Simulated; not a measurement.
# Simulated STM of Mo(110)-(2x2)-Cu, hollow site, part 4 of 4

What would an STM show on Mo(110)-(2x2)-Cu, hollow site at several biases?

Plane-wave DFT, PBE, built-in PAW (the session's first sound run).

So far, work function, upper face (eV): step 2 (relaxing the slab, PBE) 4.06; step 3 (images and spectra, PBE) 4.07; step 4 (another functional: hamiltonian.xc = "r2scan") 4.03; step 5 (another functional: hamiltonian.xc = "rpbe") 3.92.

## Step 7: Varying the input

Level of this step: plane-wave DFT, PBE, built-in PAW; Tersoff-Hamann images.

Another changed input: it repeats the earlier run that gave the images with crystal.symmetry to detect: false and basis.ecutwfc to 40.4 Ry; its output block differs too.

The input, input.yaml:

```yaml
crystal:
  lattice:
    - [5.4559600438, 0.0, 0.0]
    - [1.8186533479, 5.1439284598, 0.0]
    - [0.0, 0.0, 26.1746883198]
  atoms:
    - { symbol: Mo, position: [0.0, 0.0, 0.3247412117] }
    - { symbol: Mo, position: [0.0, 0.5, 0.3247412117] }
    - { symbol: Mo, position: [0.5, 0.0, 0.3247412117] }
    - { symbol: Mo, position: [0.5, 0.5, 0.3247412117] }
    - { symbol: Mo, position: [0.25, 0.25, 0.40983817] }
    - { symbol: Mo, position: [0.25, 0.75, 0.40983817] }
    - { symbol: Mo, position: [0.75, 0.25, 0.40983817] }
    - { symbol: Mo, position: [0.75, 0.75, 0.40983817] }
    - { symbol: Mo, position: [4.6021e-06, 4.6021e-06, 0.4942773534] }
    - { symbol: Mo, position: [1.28997e-05, 0.4999963953, 0.4958237713] }
    - { symbol: Mo, position: [0.4999963953, 1.28997e-05, 0.4958237713] }
    - { symbol: Mo, position: [0.4999980871, 0.4999980871, 0.4960072645] }
    - { symbol: Mo, position: [0.2514953287, 0.2514953287, 0.5799247522] }
    - { symbol: Mo, position: [0.241424082, 0.7586541313, 0.5775300796] }
    - { symbol: Mo, position: [0.7586541313, 0.241424082, 0.5775300796] }
    - { symbol: Mo, position: [0.7485421614, 0.7485421614, 0.5799123594] }
    - { symbol: Cu, position: [0.500141081, 0.500141081, 0.6514898257] }
  symmetry: { detect: false }
kpoints:
  mp_grid: { grid: [12, 12, 1] }
hamiltonian:
  xc: pbe
scf:
  occupations: { method: fermi_dirac, width: 0.05 }
  convergence: { dr2_threshold: 1.0e-09 }
  n_extra_bands: 33
efield:
  axis: 3
  dipole_correction: true
  ramp_position: 0.97
  ramp_width: 0.06
output:
  band_densities: [{ e_range: [-0.4, 0] }, { e_range: [0, 0.4] }]
  write_potential: true
  write_density: true
  volumetric_format: npy
basis:
  ecutwfc: "40.4 Ry"
```

Run with:

```bash
> dft run input.yaml --threads 4 --pin off --max-ram 12288MiB --backend cpu --events-out ev --progress --plain --runs-dir out
```

Numbers of over 12 decimals in the logs are rounded to 6 here.

The log of the run:

```text
[...]
Crystal: 17 atoms, lattice volume = 734.594 Å³
Basis set: ecut = 549.670002 eV, 21485 PW (Γ)
Bands: 155, of which v1, the nominal top of the filled ones, is band 122 counted from 1 (121 counted from 0)
Symmetry: 1 space group operations
k-points: 74 of 144 (time reversal used)
[...]
SCF iter   1: F=—  HF=-85911.421505 eV  |F-HF|=—  |Δ(HF+E_count)|=         —  Δρ=4.02e-3  dr2=9.01e-1  ethr=1.77e-3  p=0.096 e·Å  D=2.36e-2 V/Å  ΔV_dip=-0.62 eV  dr2_dipole=1.98e-1  V_vac-E_F(+/−)=4.24/4.86 eV  ⟨swp⟩=8.7  Hψ=54055  notcnv=0  defer=135
[...]
SCF iter  12: F=-85911.392920 eV  HF=-85911.392920 eV  |F-HF|=5.82e-11  |Δ(HF+E_count)|=  3.49e-10  Δρ=1.14e-7  dr2=1.24e-10  ethr=1.00e-12  p=0.090 e·Å  D=2.21e-2 V/Å  ΔV_dip=-0.58 eV  dr2_dipole=2.80e-12  V_vac-E_F(+/−)=4.07/4.65 eV  ⟨swp⟩=12.5  Hψ=36258  notcnv=0
SCF 1 converged in 12 iterations: F = -85911.392920 eV  dr2 = 1.24e-10
[...]
SCF converged after 12 iterations
Free energy (F): -85911.392920 eV
[...]
Internal energy: -85911.264921 eV  (E = F + TS)
E sigma→0 (E₀):  -85911.328921 eV
Entropy (-TS):   -0.128000 eV (-7.529 meV/atom)
Fermi energy:    4.732011 eV
Dipole field:    D = 0.022087 V/Å  (p = 0.089666 e·Å, saw-weighted, corrected)
Work function:   Φ+ = 4.0739 eV   Φ− = 4.6520 eV
[...]
--- Band table (eV; the first three rows and the last of 74) ---
  k-point 0: bands = [... 118 lower, 5.3878, 5.4743, 5.6371, 5.6702, 5.6929, 5.7104, 5.7437, 5.8864, ... 29 higher]
  k-point 1: bands = [... 118 lower, 5.2280, 5.4048, 5.5337, 5.6369, 5.6603, 5.7394, 5.7546, 5.8372, ... 29 higher]
  k-point 2: bands = [... 118 lower, 5.0843, 5.2419, 5.3039, 5.3623, 5.4076, 5.6643, 5.7362, 5.7663, ... 29 higher]
  k-point 73: bands = [... 118 lower, 3.9720, 3.9845, 4.0193, 4.0339, 4.0813, 4.1978, 4.2551, 4.6326, ... 29 higher]
--- Band densities, each state counted as filled ---
  window                                       electrons  max residual (eV)  cut levels
  e_range: [-0.4, 0]                            5.500000             3.8e-6           0
  e_range: [0, 0.4]                             7.305556             2.1e-5           0
```

It took 12 min on 4 threads of Arm Neoverse V1, shared host; peak memory 12 GiB; 48 min of CPU time.

Numbers from this step:

| Property | Result |
| --- | --- |
| energy at zero smearing | -85911.3289 eV |
| work function, upper face | 4.074 eV |
| work function, lower face | 4.652 eV |
| dipole along the normal | 0.08967 e·Å |
| decay constant at -0.4 V | 1.153 Å⁻¹ |
| decay constant at +0.4 V | 1.107 Å⁻¹ |
| step between the vacuum levels | -0.5781 eV |

Tip height over the top atom over a1 and a2. Constant current at the density 4.253e-05 e/Å^3, sample bias -0.4 V.

Ten even steps from '0' (2.58 Å) to '9' (3.38 Å):
```
00011112222221111100000
00112223333222110000000
01122334444332211000000
01233445555443321100000
11234556666655432100000
12344566777766543211001
12345677788877654321101
12345678888888765432111
12345678899998876543211
22345678999999887653221
22345678999999987654322
22345678999999988764322
22234577899999988765432
11234567889999988765432
11123456788999887765432
11112345677888887665432
10011234567777777654321
10000123455666666554321
10000012344555555443221
00000011233444444433211
00000001122333333322110
00000001112222222211100
00001111112222111110000
```
Columns: a1 from 0 to 0.978; rows upwards: a2 from 0 to 0.978.

Tip height over the top atom over a1 and a2. Constant current at the density 5.173e-05 e/Å^3, sample bias +0.4 V.

Values in Å, 12 rows by 16 columns, each cell a mean:
```
2.49 2.53 2.60 2.67 2.73 2.77 2.79 2.79 2.78 2.74 2.70 2.65 2.59 2.53 2.49 2.48
2.55 2.63 2.73 2.81 2.89 2.93 2.95 2.94 2.91 2.85 2.78 2.69 2.61 2.54 2.50 2.51
2.63 2.73 2.85 2.95 3.03 3.09 3.12 3.12 3.09 3.03 2.95 2.84 2.72 2.63 2.57 2.58
2.70 2.80 2.93 3.05 3.14 3.21 3.25 3.26 3.24 3.18 3.11 3.00 2.87 2.76 2.67 2.66
2.75 2.83 2.97 3.09 3.20 3.28 3.33 3.35 3.34 3.30 3.23 3.13 3.01 2.88 2.76 2.72
2.76 2.83 2.96 3.09 3.20 3.30 3.35 3.39 3.39 3.36 3.30 3.21 3.10 2.97 2.84 2.76
2.75 2.79 2.90 3.03 3.16 3.26 3.33 3.37 3.39 3.37 3.32 3.24 3.14 3.02 2.88 2.78
2.71 2.72 2.81 2.93 3.06 3.17 3.25 3.31 3.33 3.32 3.29 3.22 3.13 3.01 2.87 2.77
2.66 2.63 2.69 2.79 2.92 3.03 3.12 3.19 3.22 3.23 3.20 3.15 3.06 2.96 2.83 2.72
2.58 2.55 2.58 2.65 2.75 2.86 2.95 3.03 3.07 3.08 3.07 3.02 2.95 2.86 2.74 2.65
2.51 2.49 2.51 2.56 2.64 2.72 2.79 2.85 2.89 2.91 2.90 2.86 2.80 2.73 2.63 2.56
2.48 2.49 2.53 2.58 2.64 2.69 2.73 2.76 2.77 2.76 2.75 2.71 2.66 2.60 2.53 2.49
```
Columns: a1 from 0 to 0.978; rows upwards: a2 from 0 to 0.978.

```csv
quantity,this run,earlier run,difference
"work function, upper face (eV)",4.074,4.074,-3.8e-4
"work function, lower face (eV)",4.652,4.652,-1.1e-4
dipole along the normal (e·Å),0.08967,0.08962,4.2e-5
decay constant at -0.4 V (Å⁻¹),1.153,1.153,1.2e-4
"corrugation at -0.4 V, setpoint from 3 Å (Å)",0.8104,0.8115,-0.0012
decay constant at +0.4 V (Å⁻¹),1.107,1.106,1.1e-4
"corrugation at +0.4 V, setpoint from 3 Å (Å)",0.9258,0.9276,-0.0018
```

Nothing in the table moves by 0.01 in its unit (for the dipole 0.5 % and 5e-5 e·Å).

## Step 8: Summary of results

```yaml
work_function: 4.07 eV
filled_states_sample_bias_minus_0p05_v_setpoint_the_mean_density_at_3_a: corrugation 0.73 Å, highest over Cu
filled_states_sample_bias_minus_0p05_v_setpoint_the_mean_density_at_4p5_a: corrugation 0.43 Å, highest over Cu
filled_states_sample_bias_minus_0p4_v_setpoint_the_mean_density_at_3_a: corrugation 0.81 Å, highest over Cu
filled_states_sample_bias_minus_0p4_v_setpoint_the_mean_density_at_4p5_a: corrugation 0.50 Å, highest over Cu
filled_states_sample_bias_minus_1p2_v_setpoint_the_mean_density_at_3_a: corrugation 0.79 Å, highest over Cu
filled_states_sample_bias_minus_1p2_v_setpoint_the_mean_density_at_4p5_a: corrugation 0.47 Å, highest over Cu
empty_states_sample_bias_plus_0p05_v_setpoint_the_mean_density_at_3_a: corrugation 1.1 Å, highest over Cu
empty_states_sample_bias_plus_0p05_v_setpoint_the_mean_density_at_4p5_a: corrugation 0.69 Å, highest over Cu
empty_states_sample_bias_plus_0p4_v_setpoint_the_mean_density_at_3_a: corrugation 0.93 Å, highest over Cu
empty_states_sample_bias_plus_0p4_v_setpoint_the_mean_density_at_4p5_a: corrugation 0.59 Å, highest over Cu
empty_states_sample_bias_plus_1p2_v_setpoint_the_mean_density_at_3_a: corrugation 1.0 Å, highest over Cu
empty_states_sample_bias_plus_1p2_v_setpoint_the_mean_density_at_4p5_a: corrugation 0.63 Å, highest over Cu
```

In words: The bright spots lie over Cu in the filled states and over Cu in the empty states, with corrugations from 0.43 to 1.1 Å. Between 3 and 5 Å the density falls as exp(−2κz) with κ from 1.02 to 1.16 Å⁻¹, so the current drops by a factor of 7.7 to 10 per ångström. Windows of 0.1 eV or less hold few states of the mesh, so their images are sensitive to sampling. The Tersoff-Hamann model takes an s-wave tip and leaves out forces between tip and sample. The in-plane cell was held at the value typed in, not relaxed. Spin-orbit coupling is left out, which matters for the bands of elements this heavy.

[Logs are printed without paths, hosts, clocks, repeated set-up lines and the standing remarks that a program may print on its own settings, such as how far it seeks lower states.]

[Hosts, paths, dates, database ids (printed as entryN), source tags and the programs' standing remarks are cut or masked in the printed files.]
